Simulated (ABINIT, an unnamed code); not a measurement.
# CsH (F-43m): elastic constants by linear response

How stiff is CsH (F-43m), and how do its ions respond?

Calculated with ABINIT 10.8.3; DFT LDA, scalar-relativistic, plane waves, PseudoDojo norm-conserving pseudopotentials.

The structure was built from a prototype and need not be the compound's stable phase.

**1. The starting structure**

The structure is cubic, space group F-43m (No. 216). Conventional cell: a = 6.664 Å, b = 6.664 Å, c = 6.664 Å, α = 90.00°, β = 90.00°, γ = 90.00°. Cs has 4 H at 2.89 Å nearest. H has 4 Cs at 2.89 Å nearest. Farther neighbours are not listed.

**2. A first look**

A first run with smearing and empty bands tells whether the crystal has a gap, which decides between fixed occupations and smearing later on.

Input file probe.abi:

```
# ground state
tolvrs 1.0d-08
prtden 1
prtwf 1

# basis, mesh and filling
ecut 39.0
ecutsm 3.0
ngkpt 6 6 6
nshiftk 1
shiftk 0.0 0.0 0.0
istwfk *1
occopt 7
tsmear 0.005
nband 11
nstep 100
diemac 9.0
prtebands 0
prtgsr 0
useylm 1

# cell and atoms
acell 3*1.0 Angstrom
rprim 
    0.0 3.33223 3.33223
    3.33223 0.0 3.33223
    3.33223 3.33223 0.0
ntypat 2
znucl 55 1
natom 2
typat 1 2
xred 
    0.0 0.0 0.0
    0.25 0.25 0.25
pp_dirpath "./pseudo"
pseudos "Cs.upf, H.upf"
```

Run with:

```bash
> OMP_NUM_THREADS=1 mpirun -n 2 abinit probe.abi > probe.log
```

Numbers of over 12 decimals in the logs are rounded to 6 here.

probe.abo, the main output file:

```text
[banners, grids, parts of the stress and lines that vanish by symmetry left out]
- input  file    -> probe.abi
- output file    -> probe.abo
- root for input  files -> probei
[...]
Symmetries : space group F-4 3 m (#216); Bravais cF (face-center cubic)
[...]
mpw =        5846          nfft =      157464          nkpt =          16
[...]
== DATASET  1 ==================================================================
[...]
cutoff_energies: {ecut:  39.0, pawecutdg:  -1.0, }
[...]
ETOT  1  -23.984743650888    -2.398E+01 6.152E-02 3.662E+02
 ETOT  2  -24.019458930321    -3.472E-02 4.015E-03 6.716E+00
 ETOT  3  -24.020380957549    -9.220E-04 8.607E-04 8.030E-01
 ETOT  4  -24.020419484249    -3.853E-05 3.762E-04 1.373E-02
 ETOT  5  -24.020419922518    -4.383E-07 1.580E-04 1.682E-03
 ETOT  6  -24.020420017426    -9.491E-08 1.511E-04 3.591E-05
 ETOT  7  -24.020420020147    -2.721E-09 4.266E-05 5.993E-07
 ETOT  8  -24.020420020204    -5.677E-11 3.782E-05 5.533E-08
 ETOT  9  -24.020420020208    -3.759E-12 1.038E-05 5.635E-09
 At SCF step    9       vres2   =  5.64E-09 < tolvrs=  1.00E-08 =>converged.
[...]
sigma(1 1)= -2.58147875E-06  sigma(3 2)=  0.00000000E+00
  sigma(2 2)= -2.58147875E-06  sigma(3 1)=  0.00000000E+00
  sigma(3 3)= -2.58147875E-06  sigma(2 1)=  0.00000000E+00
[...]
convergence: {deltae: -3.759E-12, res2:  5.635E-09, residm:  1.038E-05, diffor: null, }
etotal    :  -2.40204200E+01
[...]
sigma(1 1)= -2.58147875E-06  sigma(3 2)=  0.00000000E+00
  sigma(2 2)= -2.58147875E-06  sigma(3 1)=  0.00000000E+00
  sigma(3 3)= -2.58147875E-06  sigma(2 1)=  0.00000000E+00
[...]
- sigma(1 1)= -7.59497271E-02  sigma(3 2)=  0.00000000E+00
- sigma(2 2)= -7.59497271E-02  sigma(3 1)=  0.00000000E+00
- sigma(3 3)= -7.59497271E-02  sigma(2 1)=  0.00000000E+00
[...]
fcart     -8.3517086822E-32 -8.3517086822E-32  2.5055126047E-31
           strten     -2.5814787530E-06 -2.5814787530E-06 -2.5814787530E-06
================================================================================

[key lines of the parts left out:]
pressure_GPa:   7.5950E-02
```

Elapsed: 56 s, on 2 MPI ranks of AMD EPYC (Zen 3), shared host; 1.8 min of CPU time.

Numbers from this step:

| Item | Value |
| --- | --- |
| volume per atom | 37.00 Å³ |
| pressure | 0.07595 GPa |
| gap on the k-mesh | 2.435 eV |

A gap of 2.4 eV opens on this mesh, so the crystal is taken as an insulator.

**3. Rough relaxation**

The typed start is rough, so a first relaxation with smearing and loose thresholds takes it towards rest cheaply.

Input file prerelax.abi:

```
# relaxation
ionmov 2
optcell 2
dilatmx 1.15
chkdilatmx 0
ntime 40
tolmxf 3.0d-04
tolvrs 1.0d-10
prtwf 0
prtden 0
chksymtnons 0

# basis, mesh and filling
ecut 31.2
ecutsm 3.0
ngkpt 4 4 4
nshiftk 1
shiftk 0.0 0.0 0.0
istwfk *1
occopt 7
tsmear 0.005
nband 11
nstep 100
diemac 9.0
prtebands 0
prtgsr 0
useylm 1

# cell and atoms
acell 3*1.0 Angstrom
rprim 
    0.0 3.33223 3.33223
    3.33223 0.0 3.33223
    3.33223 3.33223 0.0
ntypat 2
znucl 55 1
natom 2
typat 1 2
xred 
    0.0 0.0 0.0
    0.25 0.25 0.25
pp_dirpath "./pseudo"
pseudos "Cs.upf, H.upf"
```

Run with:

```bash
> OMP_NUM_THREADS=1 mpirun -n 2 abinit prerelax.abi > prerelax.log
```

prerelax.abo, the main output file:

```text
[banners, grids, parts of the stress and lines that vanish by symmetry left out]
- input  file    -> prerelax.abi
- output file    -> prerelax.abo
- root for input  files -> prerelaxi
[...]
Symmetries : space group F-4 3 m (#216); Bravais cF (face-center cubic)
[...]
mpw =        6352          nfft =      157464          nkpt =           8
[...]
== DATASET  1 ==================================================================
[...]
cutoff_energies: {ecut:  31.2, pawecutdg:  -1.0, }
[...]
ETOT  1  -23.986574834151    -2.399E+01 1.723E-02 3.569E+02
 ETOT  2  -24.019520947096    -3.295E-02 1.313E-03 5.441E+00
 ETOT  3  -24.020284023990    -7.631E-04 4.819E-04 8.602E-01
 ETOT  4  -24.020328388816    -4.436E-05 3.856E-04 1.689E-02
 ETOT  5  -24.020329175849    -7.870E-07 1.348E-04 2.492E-03
[...]
ETOT  9  -24.020329344140    -6.889E-12 6.057E-06 1.274E-08
 ETOT 10  -24.020329344143    -2.292E-12 8.325E-06 2.270E-11
 At SCF step   10       vres2   =  2.27E-11 < tolvrs=  1.00E-10 =>converged.
[...]
sigma(1 1)= -2.84194350E-06  sigma(3 2)=  0.00000000E+00
  sigma(2 2)= -2.84194350E-06  sigma(3 1)=  0.00000000E+00
  sigma(3 3)= -2.84194350E-06  sigma(2 1)=  0.00000000E+00
[...]
convergence: {deltae: -2.292E-12, res2:  2.270E-11, residm:  8.325E-06, diffor: null, }
etotal    :  -2.40203293E+01
[...]
At Broyd/MD step   1, gradients are converged :
[...]
sigma(1 1)= -2.84194350E-06  sigma(3 2)=  0.00000000E+00
  sigma(2 2)= -2.84194350E-06  sigma(3 1)=  0.00000000E+00
  sigma(3 3)= -2.84194350E-06  sigma(2 1)=  0.00000000E+00
[...]
- sigma(1 1)= -8.36128643E-02  sigma(3 2)=  0.00000000E+00
- sigma(2 2)= -8.36128643E-02  sigma(3 1)=  0.00000000E+00
- sigma(3 3)= -8.36128643E-02  sigma(2 1)=  0.00000000E+00
[...]
fcart     -5.0110252093E-31  1.6703417364E-31  1.6703417364E-31
           strten     -2.8419434951E-06 -2.8419434951E-06 -2.8419434951E-06
================================================================================

[key lines of the parts left out:]
pressure_GPa:   8.3613E-02
Total energy (etotal) [Ha]= -2.40203293441427E+01
```

It took 35 s on 2 MPI ranks.

Little changed from the start: no atom moved by 0.005 Å and no cell edge by 0.1 %.

This step gave:

- pressure: 0.08361 GPa
- gap on the k-mesh: 2.408 eV

The volume changes by +0.0 % in this run and stands +0.0 % from the first cell.

**4. Relaxation**

The harmonic expansion needs vanishing forces, and a free crystal bears no stress, so cell and atoms are brought to rest. Stress is more sensitive to the basis than forces are: the last 3 Ha under the cutoff are smoothed with ecutsm.

Input file relax.abi:

```
# relaxation
ionmov 2
optcell 2
dilatmx 1.08
ntime 40
tolmxf 1.0d-05
tolvrs 1.0d-14
prtwf 0
prtden 0
chksymtnons 0

# basis, mesh and filling
ecut 39.0
ecutsm 3.0
ngkpt 6 6 6
nshiftk 1
shiftk 0.0 0.0 0.0
istwfk *1
occopt 1
nband 5
nstep 100
diemac 9.0
prtebands 0
prtgsr 0
useylm 1

# cell and atoms
acell 3*1.0 Angstrom
rprim 
    0.0 3.332230002 3.332230002
    3.332230002 0.0 3.332230002
    3.332230002 3.332230002 0.0
ntypat 2
znucl 55 1
natom 2
typat 1 2
xred 
    0.0 0.0 0.0
    0.25 0.25 0.25
pp_dirpath "./pseudo"
pseudos "Cs.upf, H.upf"
```

Run with:

```bash
> OMP_NUM_THREADS=1 mpirun -n 2 abinit relax.abi > relax.log
```

relax.abo, the main output file:

```text
[banners, grids, parts of the stress and lines that vanish by symmetry left out]
- input  file    -> relax.abi
- output file    -> relax.abo
- root for input  files -> relaxi
[...]
Symmetries : space group F-4 3 m (#216); Bravais cF (face-center cubic)
[...]
mpw =        7391          nfft =      216000          nkpt =          16
[...]
== DATASET  1 ==================================================================
[...]
cutoff_energies: {ecut:  39.0, pawecutdg:  -1.0, }
[...]
ETOT  1  -23.991025025570    -2.399E+01 7.561E-03 4.859E+02
 ETOT  2  -24.019621939897    -2.860E-02 1.293E-05 7.241E+00
 ETOT  3  -24.020379744298    -7.578E-04 5.402E-06 1.194E+00
 ETOT  4  -24.020419487584    -3.974E-05 9.776E-07 2.272E-02
 ETOT  5  -24.020419873814    -3.862E-07 2.631E-08 3.326E-03
[...]
At SCF step   13       vres2   =  8.56E-15 < tolvrs=  1.00E-14 =>converged.
[...]
sigma(1 1)= -2.58249292E-06  sigma(3 2)=  0.00000000E+00
  sigma(2 2)= -2.58249292E-06  sigma(3 1)=  0.00000000E+00
  sigma(3 3)= -2.58249292E-06  sigma(2 1)=  0.00000000E+00
[...]
convergence: {deltae: -9.663E-13, res2:  8.565E-15, residm:  1.620E-16, diffor: null, }
etotal    :  -2.40204200E+01
[...]
ETOT  1  -24.020420277062    -2.402E+01 1.017E-10 1.333E-03
[...]
At SCF step   10       vres2   =  2.09E-16 < tolvrs=  1.00E-14 =>converged.
[...]
sigma(1 1)= -2.51782785E-06  sigma(3 2)=  0.00000000E+00
  sigma(2 2)= -2.51782785E-06  sigma(3 1)=  0.00000000E+00
  sigma(3 3)= -2.51782785E-06  sigma(2 1)=  0.00000000E+00
[...]
convergence: {deltae:  1.034E-12, res2:  2.095E-16, residm:  1.388E-18, diffor: null, }
etotal    :  -2.40204203E+01
[...]
ETOT  1  -24.020364685222    -2.402E+01 7.801E-09 2.076E+00
[...]
ETOT 11  -24.020426085072    -4.441E-13 8.197E-17 7.209E-14
 ETOT 12  -24.020426085072     9.237E-14 8.580E-18 9.846E-16
 At SCF step   12       vres2   =  9.85E-16 < tolvrs=  1.00E-14 =>converged.
[...]
sigma(1 1)= -1.96955487E-08  sigma(3 2)=  0.00000000E+00
  sigma(2 2)= -1.96955487E-08  sigma(3 1)=  0.00000000E+00
  sigma(3 3)= -1.96955487E-08  sigma(2 1)=  0.00000000E+00
[...]
convergence: {deltae:  9.237E-14, res2:  9.846E-16, residm:  8.580E-18, diffor: null, }
etotal    :  -2.40204261E+01
[...]
At Broyd/MD step   3, gradients are converged :
[...]
sigma(1 1)= -1.96955487E-08  sigma(3 2)=  0.00000000E+00
  sigma(2 2)= -1.96955487E-08  sigma(3 1)=  0.00000000E+00
  sigma(3 3)= -1.96955487E-08  sigma(2 1)=  0.00000000E+00
[...]
- sigma(1 1)= -5.79463048E-04  sigma(3 2)=  0.00000000E+00
- sigma(2 2)= -5.79463048E-04  sigma(3 1)=  0.00000000E+00
- sigma(3 3)= -5.79463048E-04  sigma(2 1)=  0.00000000E+00
[...]
fcart     -1.6651426175E-31  4.9954278524E-31 -1.6651426175E-31
           strten     -1.9695548680E-08 -1.9695548680E-08 -1.9695548680E-08
================================================================================

[key lines of the parts left out:]
pressure_GPa:   5.7946E-04
Total energy (etotal) [Ha]= -2.40204260850715E+01
```

Wall time 94 s (2 MPI ranks); 3 min of CPU time.

The steps of the relaxation:

| step | energy less that of the first step (eV) | largest force (eV/Å) | volume (Å³) |
| --- | --- | --- | --- |
| 1 | 0.0000 | 0.0000 | 74.00 |
| 2 | 0.0000 | 0.0000 | 74.02 |
| 3 | -0.0002 | 0.0000 | 74.70 |

| conventional cell, symmetrised | before | after | change |
| --- | --- | --- | --- |
| a (Å) | 6.664 | 6.685 | +0.3 % |
| b (Å) | 6.664 | 6.685 | +0.3 % |
| c (Å) | 6.664 | 6.685 | +0.3 % |
| volume (Å³/atom) | 37.00 | 37.35 | +0.9 % |

The relaxed structure:

```xyz
2
Lattice="0.0000 3.3426 3.3426 3.3426 0.0000 3.3426 3.3426 3.3426 0.0000" Properties=species:S:1:pos:R:3 pbc="T T T"
Cs    0.0000    0.0000    0.0000
H     1.6713    1.6713    1.6713
```

Read from the output:

```yaml
volume_per_atom: 37.35 Å³
pressure: 5.79e-4 GPa
```

The volume changes by +0.9 % in this run and stands +0.9 % from the first cell.

**5. Ground state**

First-order wavefunctions inherit every error of the ground state, hence the very tight tolvrs. The mesh is shifted off Γ, since shifted meshes converge sums over the zone faster. ecutsm smooths the kinetic energy at the cutoff, which the strain response needs since the basis changes with the cell.

Input file gs.abi:

```
# ground state
tolvrs 1.0d-16
prtden 1
prtwf 1

# basis, mesh and filling
ecut 39.0
ecutsm 3.0
ngkpt 4 4 4
nshiftk 4
shiftk 
    0.5 0.5 0.5
    0.5 0.0 0.0
    0.0 0.5 0.0
    0.0 0.0 0.5
istwfk *1
occopt 1
nband 5
nstep 100
diemac 9.0
prtebands 0
prtgsr 0
useylm 1

# cell and atoms
acell 3*1.0 Angstrom
rprim 
    0.0 3.342634312 3.342634312
    3.342634312 0.0 3.342634312
    3.342634312 3.342634312 0.0
ntypat 2
znucl 55 1
natom 2
typat 1 2
xred 
    0.0 0.0 0.0
    0.25 0.25 0.25
pp_dirpath "./pseudo"
pseudos "Cs.upf, H.upf"
```

Run with:

```bash
> OMP_NUM_THREADS=1 mpirun -n 2 abinit gs.abi > gs.log
```

gs.abo, the main output file:

```text
[banners, grids, parts of the stress and lines that vanish by symmetry left out]
- input  file    -> gs.abi
- output file    -> gs.abo
- root for input  files -> gsi
[...]
Symmetries : space group F-4 3 m (#216); Bravais cF (face-center cubic)
[...]
mpw =        5883          nfft =      157464          nkpt =          10
[...]
== DATASET  1 ==================================================================
[...]
cutoff_energies: {ecut:  39.0, pawecutdg:  -1.0, }
[...]
ETOT  1  -23.988180118807    -2.399E+01 8.168E-03 3.506E+02
 ETOT  2  -24.019622193941    -3.144E-02 9.436E-06 5.064E+00
 ETOT  3  -24.020385155912    -7.630E-04 4.864E-06 8.842E-01
 ETOT  4  -24.020425466852    -4.031E-05 9.918E-07 1.814E-02
 ETOT  5  -24.020425918783    -4.519E-07 3.307E-08 2.502E-03
[...]
ETOT 15  -24.020426054535    -8.953E-13 2.106E-18 6.563E-16
 ETOT 16  -24.020426054534     5.649E-13 1.334E-19 3.668E-17
 At SCF step   16       vres2   =  3.67E-17 < tolvrs=  1.00E-16 =>converged.
[...]
sigma(1 1)= -1.99213289E-08  sigma(3 2)=  0.00000000E+00
  sigma(2 2)= -1.99213289E-08  sigma(3 1)=  0.00000000E+00
  sigma(3 3)= -1.99213289E-08  sigma(2 1)=  0.00000000E+00
[...]
convergence: {deltae:  5.649E-13, res2:  3.668E-17, residm:  1.334E-19, diffor: null, }
etotal    :  -2.40204261E+01
[...]
sigma(1 1)= -1.99213289E-08  sigma(3 2)=  0.00000000E+00
  sigma(2 2)= -1.99213289E-08  sigma(3 1)=  0.00000000E+00
  sigma(3 3)= -1.99213289E-08  sigma(2 1)=  0.00000000E+00
[...]
- sigma(1 1)= -5.86105732E-04  sigma(3 2)=  0.00000000E+00
- sigma(2 2)= -5.86105732E-04  sigma(3 1)=  0.00000000E+00
- sigma(3 3)= -5.86105732E-04  sigma(2 1)=  0.00000000E+00
[...]
fcart     -0.0000000000E+00 -0.0000000000E+00 -0.0000000000E+00
           strten     -1.9921328905E-08 -1.9921328905E-08 -1.9921328905E-08
================================================================================

[key lines of the parts left out:]
pressure_GPa:   5.8611E-04
```

Wall time 32 s (2 MPI ranks); 61 s of CPU time.

Numbers from this step:

* pressure: 5.86e-4 GPa

The cell stands at 5.9e-4 GPa, close enough for phonons.

**6. The gap at rest**

Empty bands on the ground state's density check that the gap assumed so far is there in this cell.

Input file gap.abi:

```
# empty bands on the ground state's density
iscf -2
getden_filepath "gso_DEN"
tolwfr 1.0d-12
nbdbuf 2
prtwf 0

# basis, mesh and filling
ecut 39.0
ecutsm 3.0
ngkpt 6 6 6
nshiftk 1
shiftk 0.0 0.0 0.0
istwfk *1
occopt 1
nband 9
nstep 100
diemac 9.0
prtebands 0
prtgsr 0
useylm 1

# cell and atoms
acell 3*1.0 Angstrom
rprim 
    0.0 3.342634312 3.342634312
    3.342634312 0.0 3.342634312
    3.342634312 3.342634312 0.0
ntypat 2
znucl 55 1
natom 2
typat 1 2
xred 
    0.0 0.0 0.0
    0.25 0.25 0.25
pp_dirpath "./pseudo"
pseudos "Cs.upf, H.upf"
```

Run with:

```bash
> OMP_NUM_THREADS=1 mpirun -n 2 abinit gap.abi > gap.log
```

gap.abo, the main output file:

```text
[banners, grids, parts of the stress and lines that vanish by symmetry left out]
- input  file    -> gap.abi
- output file    -> gap.abo
- root for input  files -> gapi
[...]
Symmetries : space group F-4 3 m (#216); Bravais cF (face-center cubic)
[...]
mpw =        5961          nfft =      157464          nkpt =          16
[...]
== DATASET  1 ==================================================================
[...]
cutoff_energies: {ecut:  39.0, pawecutdg:  -1.0, }
[...]
-outvars: echo values of variables after computation
            acell      1.8897261259E+00  1.8897261259E+00  1.8897261259E+00 Bohr
================================================================================
```

Wall time 38 s (2 MPI ranks); 74 s of CPU time.

Read from the output:

* gap on the k-mesh: 2.446 eV

In this cell the gap on the mesh is 2.4 eV, indirect (smallest direct 2.5 eV), so fixed occupations hold.

[end of part 1 of 3]

[Host names and launcher messages were left out of these logs when they were recorded.]

[Logs are printed without paths, hosts, clocks, repeated set-up lines and the standing remarks that a program may print on its own settings, such as how far it seeks lower states.]

[Hosts, paths, dates, database ids (printed as entryN), source tags and the programs' standing remarks are cut or masked in the printed files.]
